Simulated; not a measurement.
# 1T-SnS2 monolayer in a perpendicular field, part 2 of 2

What dipole does a perpendicular field induce in the 1T-SnS2 monolayer, and does the gap follow? A positive field points along +c.

Plane-wave DFT, PBE-D3(BJ), built-in PAW (set soft_1); PAW set soft_1.

So far. Step 2 (Relaxing the slab): The lattice constant a goes from 3.700 to 3.665 Å.

### Step 3. Single point, field 0

A sawtooth potential applies the field, turning back in the middle of the vacuum. With the dipole correction the typed value is the field outside the slab. The induced dipole is small, so the SCF threshold is tight.

The cell differs from the one that the last finished run ended in (c 34.615 → 20.968 Å).

input.yaml

```yaml
crystal:
  lattice:
    - [3.6646151099, 0.0, 0.0]
    - [-1.832307555, 3.1736497803, 0.0]
    - [0.0, 0.0, 20.9684446332]
  atoms:
    - { symbol: S, position: [0.6666666667, 0.3333333333, 0.4292163848] }
    - { symbol: Sn, position: [0.0, 0.0, 0.5] }
    - { symbol: S, position: [0.3333333333, 0.6666666667, 0.5707836152] }
kpoints:
  mp_grid: { grid: [18, 18, 1] }
  band_path:
    path: [[0, 0, 0], [0.5, 0, 0], [0.33333333, 0.33333333, 0], [0, 0, 0]]
    npoints: 16
hamiltonian:
  xc: pbe
  dispersion: d3bj
  pseudopotentials: { kind: paw, paw: { folder: soft_1 } }
scf:
  occupations: { method: fermi_dirac, width: 0.02585 }
  convergence: { dr2_threshold: 1.0e-10 }
efield:
  axis: 3
  dipole_correction: true
  ramp_position: 0.97
  ramp_width: 0.06
  amplitude: 0
output:
  dos: { projected: true, e_range: [-6, 5] }
  write_potential: true
  write_density: true
  volumetric_format: npy
  elf: true
```

On the command line:

```sh
> dft run input.yaml --threads 2 --pin off --max-ram 3072MiB --backend cpu --events-out ev --progress --plain --runs-dir out
```

Numbers of over 12 decimals in the logs are rounded to 6 here.

Output:

```text
[...]
Crystal: 3 atoms, lattice volume = 243.867 Å³
Basis set: ecut = 420 eV, 4739 PW (Γ)
Bands: 17, of which v1, the nominal top of the filled ones, is band 13 counted from 1 (12 counted from 0)
Symmetry: 6 space group operations
k-points: 37 of 324 (time reversal used)
[...]
SCF iter   1: F=—  HF=-7830.768434 eV  |F-HF|=—  |Δ(HF+E_count)|=         —  Δρ=2.18e-2  dr2=1.85e0  ethr=3.10e-3  p=0.000 e·Å  D=1.61e-14 V/Å  ΔV_dip=-0.00 eV  dr2_dipole=2.92e-10  V_vac-E_F(+/−)=6.48/6.48 eV  ⟨swp⟩=11.5  Hψ=5112  notcnv=0
efield: sawtooth ramp at fractional position 0.9700 (set: `efield.ramp_position`, or a place that a band, a saddle search or an elastic batch's reference lends), width 0.0600; the density the first Hamiltonian is built on has a dipole p = 0.000 e·Å; the dipole correction subtracts the counter field D = 1.61e-14 V/Å, which shifts the + side's vacuum level by -0.00 eV against the − side's; the planar-averaged density in the ramp window peaks in size at 8.8e-7 e/Å³
[...]
SCF iter   2: F=—  HF=-7830.344703 eV  |F-HF|=—  |Δ(HF+E_count)|=   4.24e-1  Δρ=1.03e-2  dr2=4.46e-1  ethr=3.10e-3  p=0.000 e·Å  D=1.04e-5 V/Å  ΔV_dip=-0.00 eV  dr2_dipole=3.94e-9  V_vac-E_F(+/−)=6.36/6.36 eV  ⟨swp⟩=3.9  Hψ=1905  notcnv=0
[...]
SCF iter  12: F=-7830.245211 eV  HF=-7830.245211 eV  |F-HF|=2.73e-11  |Δ(HF+E_count)|=  7.46e-11  Δρ=7.14e-8  dr2=3.43e-11  ethr=1.00e-12  p=-0.000 e·Å  D=-1.57e-7 V/Å  ΔV_dip=0.00 eV  dr2_dipole=6.87e-13  V_vac-E_F(+/−)=5.96/5.96 eV  ⟨swp⟩=3.9  Hψ=1913  notcnv=0
SCF 1 converged in 12 iterations: F = -7830.245211 eV  dr2 = 3.43e-11
[...]
NSCF: frozen V_eff on 49 k-points
efield: sawtooth ramp at fractional position 0.9700 (kept from the solve that this one continues, or follows in the run), width 0.0600; the density the first Hamiltonian is built on has a dipole p = -0.000 e·Å; the dipole correction subtracts the counter field D = -1.57e-7 V/Å, which shifts the + side's vacuum level by +0.00 eV against the − side's; the planar-averaged density in the ramp window peaks in size at 8.8e-7 e/Å³
[...]
SCF converged after 12 iterations
Free energy (F): -7830.245211 eV
[...]
Internal energy: -7830.245211 eV  (E = F + TS)
E sigma→0 (E₀):  -7830.245211 eV
Fermi energy:    -2.302028 eV
Dipole field:    D = 0.000001 V/Å  (p = 0.000001 e·Å, saw-weighted, corrected)
Work function:   Φ+ = 5.9637 eV   Φ− = 5.9637 eV
Levels:          The Fermi level and band energies are counted from a zero that moves with the ramp; work functions are not
[...]
--- Band table (eV; the first three rows and the last of 37) ---
  k-point 0: bands = [... 9 lower, -3.5699, -3.5699, -3.1931, -3.1931, -0.6732, 0.7578, 2.3613, 2.3613]
  k-point 1: bands = [... 9 lower, -3.8447, -3.6834, -3.3253, -3.1514, -0.5195, 0.9570, 2.2698, 2.4395]
  k-point 2: bands = [... 9 lower, -3.9272, -3.9026, -3.6972, -3.1074, -0.2427, 1.3548, 2.2154, 2.6515]
  k-point 36: bands = [... 9 lower, -6.6360, -6.2288, -3.7555, -3.7555, -0.4464, 3.0171, 3.0171, 4.4415]
```

Run time: 13 s. Hardware: 2 threads of Arm Neoverse V2, shared host; peak memory 0.48 GiB; 25 s of CPU time.

Reading the cycles: dr2 is the Hartree energy of the density residual (eV), the measure of convergence; HF is the Harris–Foulkes estimate of the energy, which meets the free energy F at convergence.

Numbers from this step:

| Quantity | Value |
| --- | --- |
| gap on the k-mesh | 1.574 eV |
| dipole along the normal | 1.15e-6 e·Å |
| gap along the path | 1.570 eV |
| smallest direct gap along the path | 1.831 eV |
| ionisation energy, upper face | 6.765 eV |
| electron affinity, upper face | 5.195 eV |
| gap, the smaller of path and mesh | 1.570 eV |

Running mean over a fixed 2.8 Å (it still follows the layers) of the planar mean; the ramp of the sawtooth is left out. The electron's electrostatic potential energy less the Fermi level by z:

z (Å), electron's electrostatic potential energy less the Fermi level (eV) and a bar from the least value:
```
      3.0       5.96 ##############################
      3.5       5.96 ##############################
      4.0       5.96 ##############################
      4.5       5.96 ##############################
      5.0       5.96 ##############################
      5.5       5.96 ##############################
      6.0       5.93 ##############################
      6.5       5.82 ##############################
      7.0       5.29 ############################
      7.5       3.67 ########################
      8.0       1.56 ###################
      8.5      -0.56 ##############
      9.0      -2.71 ########
      9.5      -4.62 ###
     10.0      -5.79 
     10.5      -5.97 
     11.0      -5.75 #
     11.5      -4.51 ####
     12.0      -2.58 #########
     12.5      -0.42 ##############
     13.0       1.69 ###################
     13.5       3.79 #########################
     14.0       5.35 ############################
     14.5       5.84 ##############################
     15.0       5.94 ##############################
     15.5       5.96 ##############################
     16.0       5.96 ##############################
     16.5       5.96 ##############################
     17.0       5.96 ##############################
     17.5       5.96 ##############################
     18.0       5.96 ##############################
```

The density of states has structure finer than the step of the table below, so its rows give means over 0.25 eV, whole bins alone (the curve runs from -6 to 2.74 eV). Peaks (eV: height): -5.720: 2.94, -2.860: 4.42, -1.590: 10.2, -1.310: 16.9, -1.120: 10.1, 1.830: 3.29.

Density of states against energy, zero at the Fermi level of the run, which the smearing sets inside the gap; means over each step:

| energy (eV) | density of states (states/eV a cell) |
| --- | --- |
| -5.75 | 1.01 |
| -5.50 | 0 |
| -5.25 | 0 |
| -5.00 | 1.18 |
| -4.75 | 1.78 |
| -4.50 | 1.65 |
| -4.25 | 1.18 |
| -4.00 | 1.28 |
| -3.75 | 1.54 |
| -3.50 | 1.75 |
| -3.25 | 2.03 |
| -3.00 | 2.97 |
| -2.75 | 2.63 |
| -2.50 | 1.46 |
| -2.25 | 1.16 |
| -2.00 | 1.02 |
| -1.75 | 2.73 |
| -1.50 | 5.11 |
| -1.25 | 6.23 |
| -1.00 | 3.81 |
| -0.75 | 0.554 |
| -0.50 | 0 |
| -0.25 | 0 |
| 0.00 | 0 |
| 0.25 | 0 |
| 0.50 | 0 |
| 0.75 | 0.203 |
| 1.00 | 0.734 |
| 1.25 | 0.878 |
| 1.50 | 1.12 |
| 1.75 | 2.21 |
| 2.00 | 1.79 |
| 2.25 | 0.752 |
| 2.50 | 0 |

Projected DOS per atom over height of the atomic layer and energy from the Fermi level. Layers: S Sn S from below.

Ten even steps from '0' (0.00 states/eV) to '9' (2.40 states/eV), each cell a mean:
```
000
121
232
111
000
000
000
000
000
909
909
303
101
313
424
212
212
111
222
111
000
111
```
Columns: height of the atomic layer (Å) from 9 to 12.0; rows upwards: energy from the Fermi level (eV) from -5.96 to 2.68.

The electronic bands at the labelled points (eV, zero at the Fermi level of the run, which the smearing sets inside the gap):

| point | band 10 | band 11 | band 12 | band 13 | band 14 | band 15 | band 16 | band 17 |
| --- | --- | --- | --- | --- | --- | --- | --- | --- |
| Γ | -1.27 | -1.27 | -0.89 | -0.89 | 1.63 | 3.06 | 4.66 | 4.66 |
| halfway | -2.50 | -2.34 | -1.42 | -0.87 | 1.79 | 4.12 | 5.39 | 5.62 |
| M | -3.01 | -2.83 | -1.31 | -1.06 | 0.77 | 3.98 | 5.51 | 5.54 |
| halfway | -3.81 | -3.12 | -1.53 | -1.27 | 1.52 | 4.99 | 5.38 | 5.86 |
| K | -4.33 | -3.93 | -1.45 | -1.45 | 1.86 | 5.32 | 5.32 | 6.74 |
| halfway | -3.46 | -2.07 | -1.61 | -1.15 | 2.09 | 4.78 | 5.13 | 5.54 |
| Γ | -1.27 | -1.27 | -0.89 | -0.89 | 1.63 | 3.06 | 4.66 | 4.66 |

The electronic bands as a text plot (rows in eV, shown from -7.7 to 4.7 only):

```
    4.4 |++++++     ++         +++                     ++++++++++
    3.9 |    +++++++  +++++++++                           +++
    3.4 | +++                                                +++
    2.9 |+                                                      +
    2.4 |    ++++                                     ++++++
    1.8 |++++    ++++               ++++++++++++++++++      +++++
    1.3 |            ++++        +++
    0.8 |                ++++++++
    0.3 |
   -0.2 |
   -0.7 |***************                                    *****
   -1.2 |****    ************************************************
   -1.8 |********                  *****  ***********************
   -2.3 |    ** *****                              ***    ***
   -2.8 |      *    ***************             ***    ***
   -3.3 |       ***            *** ***       ***    *****
   -3.8 |          *              *** *******  *******
   -4.3 |           ****             ********** ****
   -4.8 |               **************       ***
   -5.4 |
   -5.9 |**********                                    **********
   -6.4 |          ***                             ****
   -6.9 |             ***                       ***
   -7.4 |                ***********************
         Γ                   M           K                      Γ
```

Valence density in the ca plane at fractional y = 0.000, with atoms of Sn within 0.2 Å of it. It is the smooth field of the valence electrons, not physical close to the nuclei.

Values in units of 1e0 e/Å³, 6 rows by 16 columns, each cell a mean:
```
0.0 0.0 0.0 0.0 0.0 0.0 0.0 0.1 3.5 3.5 0.1 0.0 0.0 0.0 0.0 0.0
0.0 0.0 0.0 0.0 0.0 0.0 0.0 0.2 0.4 0.4 0.2 0.0 0.0 0.0 0.0 0.0
0.0 0.0 0.0 0.0 0.0 0.0 0.1 0.3 0.2 0.2 0.3 0.1 0.0 0.0 0.0 0.0
0.0 0.0 0.0 0.0 0.0 0.0 0.1 0.3 0.2 0.2 0.3 0.1 0.0 0.0 0.0 0.0
0.0 0.0 0.0 0.0 0.0 0.0 0.0 0.2 0.9 0.9 0.2 0.0 0.0 0.0 0.0 0.0
0.0 0.0 0.0 0.0 0.0 0.0 0.0 0.1 4.9 4.9 0.1 0.0 0.0 0.0 0.0 0.0
```
Columns run along c (16.0 Å, from fractional 0.08 to 0.85 of the cell), rows up along a (3.7 Å). Atoms in or near the plane, at fractional coordinates: Sn at (0.50, 0.00).

ELF in the ca plane at fractional y = 0.000, with atoms of Sn within 0.2 Å of it. It is the smooth field of the valence electrons, not physical close to the nuclei.

Values, 6 rows by 16 columns, each cell a mean:
```
0.00 0.00 0.00 0.00 0.00 0.00 0.03 0.17 0.14 0.14 0.17 0.03 0.00 0.00 0.00 0.00
0.00 0.00 0.00 0.00 0.00 0.04 0.28 0.49 0.29 0.29 0.49 0.28 0.04 0.00 0.00 0.00
0.00 0.00 0.00 0.00 0.00 0.12 0.59 0.73 0.35 0.35 0.73 0.59 0.12 0.00 0.00 0.00
0.00 0.00 0.00 0.00 0.00 0.10 0.53 0.69 0.35 0.35 0.69 0.53 0.10 0.00 0.00 0.00
0.00 0.00 0.00 0.00 0.00 0.02 0.16 0.36 0.25 0.25 0.36 0.16 0.02 0.00 0.00 0.00
0.00 0.00 0.00 0.00 0.00 0.00 0.02 0.14 0.11 0.11 0.14 0.02 0.00 0.00 0.00 0.00
```
Columns run along c (16.0 Å, from fractional 0.08 to 0.85 of the cell), rows up along a (3.7 Å). Atoms in or near the plane, at fractional coordinates: Sn at (0.50, 0.00).

Electrostatic potential energy in the ca plane at fractional y = 0.000, with atoms of Sn within 0.2 Å of it. With pseudopotentials it is smooth inside the atoms' cores, unlike the true potential.

Values in eV, 6 rows by 16 columns, each cell a mean:
```
  4   4   4   4   4   4   3  -2 -18 -18  -2   3   4   4   4   4
  4   4   4   4   4   4   3  -1 -11 -11  -1   3   4   4   4   4
  4   4   4   4   4   4   2  -3  -1  -1  -3   2   4   4   4   4
  4   4   4   4   4   4   2  -2  -3  -3  -2   2   4   4   4   4
  4   4   4   4   4   4   3  -1 -17 -17  -1   3   4   4   4   4
  4   4   4   4   4   4   3  -3 -15 -15  -3   3   4   4   4   4
```
Columns run along c (16.0 Å, from fractional 0.08 to 0.85 of the cell; values clipped at the 3rd and 97th percentile), rows up along a (3.7 Å). Atoms in or near the plane, at fractional coordinates: Sn at (0.50, 0.00).

The gap is 1.57 eV, with the valence edge 6.76 eV and the conduction edge 5.19 eV under the upper vacuum level.

### Step 4. Single point, field 0.1 V/Å

Edit input.yaml of step 3 so:

```diff
@@ -24,7 +24,6 @@
   dipole_correction: true
-  ramp_position: 0.97
-  ramp_width: 0.06
-  amplitude: 0
+  ramp_position: 0.9404
+  ramp_width: 0.1192
+  amplitude: 0.1
 output:
-  dos: { projected: true, e_range: [-6, 5] }
   write_potential: true
@@ -32,2 +31 @@
   volumetric_format: npy
-  elf: true
```

Output:

```text
[...]
Crystal: 3 atoms, lattice volume = 243.867 Å³
Basis set: ecut = 420 eV, 4739 PW (Γ)
Bands: 17, of which v1, the nominal top of the filled ones, is band 13 counted from 1 (12 counted from 0)
Symmetry: 6 space group operations
k-points: 37 of 324 (time reversal used)
[...]
--- Band table (eV; the first three rows and the last of 37) ---
  k-point 0: bands = [... 9 lower, -3.5705, -3.5705, -3.1932, -3.1932, -0.6738, 0.7574, 2.3609, 2.3609]
  k-point 1: bands = [... 9 lower, -3.8451, -3.6839, -3.3255, -3.1516, -0.5201, 0.9566, 2.2676, 2.4391]
  k-point 2: bands = [... 9 lower, -3.9277, -3.9031, -3.6974, -3.1077, -0.2433, 1.3543, 2.2118, 2.6511]
  k-point 36: bands = [... 9 lower, -6.6346, -6.2291, -3.7622, -3.7495, -0.4468, 3.0122, 3.0208, 4.4410]
[key lines of the parts left out:]
SCF converged after 14 iterations
Free energy (F): -7830.246748 eV
Fermi energy:    -2.302394 eV
Dipole field:    D = 0.022813 V/Å  (p = 0.030745 e·Å, saw-weighted, corrected)
```

Elapsed: 14 s, on 2 threads; peak memory 0.46 GiB; 27 s of CPU time.

The dipole is 0.0307 e·Å, and the gap 1.570 eV.

### Step 5. Atoms held, field -0.1 V/Å

Edit input.yaml of step 4 so:

```diff
@@ -26,3 +26,3 @@
   ramp_width: 0.1192
-  amplitude: 0.1
+  amplitude: -0.1
 output:
```

Output:

```text
[...]
Crystal: 3 atoms, lattice volume = 243.867 Å³
Basis set: ecut = 420 eV, 4739 PW (Γ)
Bands: 17, of which v1, the nominal top of the filled ones, is band 13 counted from 1 (12 counted from 0)
Symmetry: 6 space group operations
k-points: 37 of 324 (time reversal used)
[...]
--- Band table (eV; the first three rows and the last of 37) ---
  k-point 0: bands = [... 9 lower, -3.5705, -3.5705, -3.1932, -3.1932, -0.6738, 0.7574, 2.3609, 2.3609]
  k-point 1: bands = [... 9 lower, -3.8451, -3.6839, -3.3255, -3.1516, -0.5201, 0.9566, 2.2676, 2.4391]
  k-point 2: bands = [... 9 lower, -3.9277, -3.9031, -3.6974, -3.1077, -0.2433, 1.3543, 2.2118, 2.6511]
  k-point 36: bands = [... 9 lower, -6.6346, -6.2291, -3.7622, -3.7495, -0.4468, 3.0122, 3.0208, 4.4410]
[key lines of the parts left out:]
SCF converged after 14 iterations
Free energy (F): -7830.246748 eV
Fermi energy:    -2.302396 eV
Dipole field:    D = -0.022814 V/Å  (p = -0.030746 e·Å, saw-weighted, corrected)
```

Elapsed: 14 s, on 2 threads; peak memory 0.46 GiB; 27 s of CPU time.

The dipole is -0.0307 e·Å, and the gap 1.570 eV.

### Step 6. Response, atoms held

This step: plane-wave DFT, PBE-D3(BJ), built-in PAW (set soft_1); response to a field along the normal, atoms held; PAW set soft_1.

The dipoles give the slope, and the difference of two potentials shows where the field is screened.

This step gave:

```
equivalent conductor thickness p/(ε₀AE) : 4.784 Å
distance between the outer atoms        : 2.968 Å
```

Dipole of the cell against applied field:

| applied field (V/Å) | dipole of the cell (e·Å) |
| --- | --- |
| -0.1000 | -0.0307 |
| 0.0000 | 1.1e-6 |
| 0.1000 | 0.0307 |

Local field over the applied field, running mean. From the potentials at -0.1 and 0.1 V/Å; running mean over 2.5 Å. Table of local field over applied field by z:

z (Å), local field over applied field and a bar:
```
      4.5      0.999 ##############################
      5.0      0.998 ##############################
      5.5      0.992 ##############################
      6.0      0.976 #############################
      6.5      0.932 ############################
      7.0      0.838 #########################
      7.5      0.689 ####################
      8.0      0.514 ##############
      8.5      0.336 #########
      9.0      0.194 ####
      9.5      0.112 ##
     10.0      0.077 
     10.5      0.063 
     11.0      0.078 
     11.5      0.115 ##
     12.0      0.201 ####
     12.5      0.346 #########
     13.0      0.525 ###############
     13.5      0.699 ####################
     14.0      0.846 #########################
     14.5      0.936 ############################
     15.0      0.977 #############################
     15.5      0.992 ##############################
     16.0      0.998 ##############################
     16.5      0.999 ##############################
```

Electrons, planar mean, per unit field. Induced electron density against z:

| z (Å) | induced electron density (e/Å³ per V/Å) |
| --- | --- |
| 4.08 | 9.1e-7 |
| 4.37 | 1.9e-6 |
| 4.81 | 5.9e-6 |
| 5.10 | 1.2e-5 |
| 5.53 | 3.5e-5 |
| 5.82 | 7.1e-5 |
| 6.12 | 1.4e-4 |
| 6.55 | 3.6e-4 |
| 6.84 | 6.6e-4 |
| 7.14 | 0.00115 |
| 7.57 | 0.00237 |
| 7.86 | 0.00328 |
| 8.30 | 0.00325 |
| 8.59 | 0.00200 |
| 8.88 | 0.00120 |
| 9.32 | 8.1e-4 |
| 9.61 | -2.9e-4 |
| 9.90 | -0.00103 |
| 10.34 | -3.0e-4 |
| 10.63 | 3.0e-4 |
| 11.07 | 0.00103 |
| 11.36 | 2.9e-4 |
| 11.65 | -8.1e-4 |
| 12.09 | -0.00120 |
| 12.38 | -0.00200 |
| 12.67 | -0.00325 |
| 13.11 | -0.00328 |
| 13.40 | -0.00237 |
| 13.83 | -0.00115 |
| 14.12 | -6.6e-4 |
| 14.42 | -3.6e-4 |
| 14.85 | -1.4e-4 |
| 15.14 | -7.1e-5 |
| 15.44 | -3.5e-5 |
| 15.87 | -1.2e-5 |
| 16.16 | -5.9e-6 |
| 16.60 | -1.9e-6 |
| 16.89 | -9.1e-7 |

The smaller of the gaps on the path and on the k-mesh, counted as 0 under 0.03 eV. The gap stays at 1.57 eV for applied field from -0.1 to 0.1 V/Å.

By hand: between -0.1 and 0.1 V/Å the dipole changes by 0.06149 e·Å, a slope of 0.3075 e·Å²/V. A perfect conductor of thickness t has p = ε₀AEt, so t = 180.95 × 0.3075 / 11.630 = 4.78 Å (e/ε₀ = 180.95 V·Å, A in Å²).

The induced dipole is that of a conductor 4.78 Å thick.

### Step 7. Summary of results

| Quantity | Value |
| --- | --- |
| gap without field | 1.57 eV |
| ionisation energy, upper face | 6.76 eV |
| electron affinity, upper face | 5.19 eV |
| equivalent conductor thickness, atoms held | 4.78 Å |

In words: The induced dipole equals that of a perfect conductor 4.78 Å thick, while the outer atoms lie 2.97 Å apart; an out-of-plane ε follows only once a thickness t is chosen, by 1 − 1/ε = 4.78 Å / t. The gap stays within 0.01 eV of 1.57 eV over the fields run, up to 0.1 V/Å in size. Semilocal functionals give gaps that are too small, and excitons are not included. Spin-orbit coupling is left out, which matters for the bands of elements this heavy.

[Logs are printed without paths, hosts, clocks, repeated set-up lines and the standing remarks that a program may print on its own settings, such as how far it seeks lower states.]

[Hosts, paths, dates, database ids (printed as entryN), source tags and the programs' standing remarks are cut or masked in the printed files.]

[Maps of the electrostatic potential energy from the program leave out the sawtooth potential of an applied field or a dipole correction, so their vacuum need not be flat; planar profiles and work functions include it.]

[The density of states shown here was stored with 400 of the rows of the run's finer table, so its peaks can read low, often by over a quarter, or be missed, and its means over a window can be off by a tenth or more.]
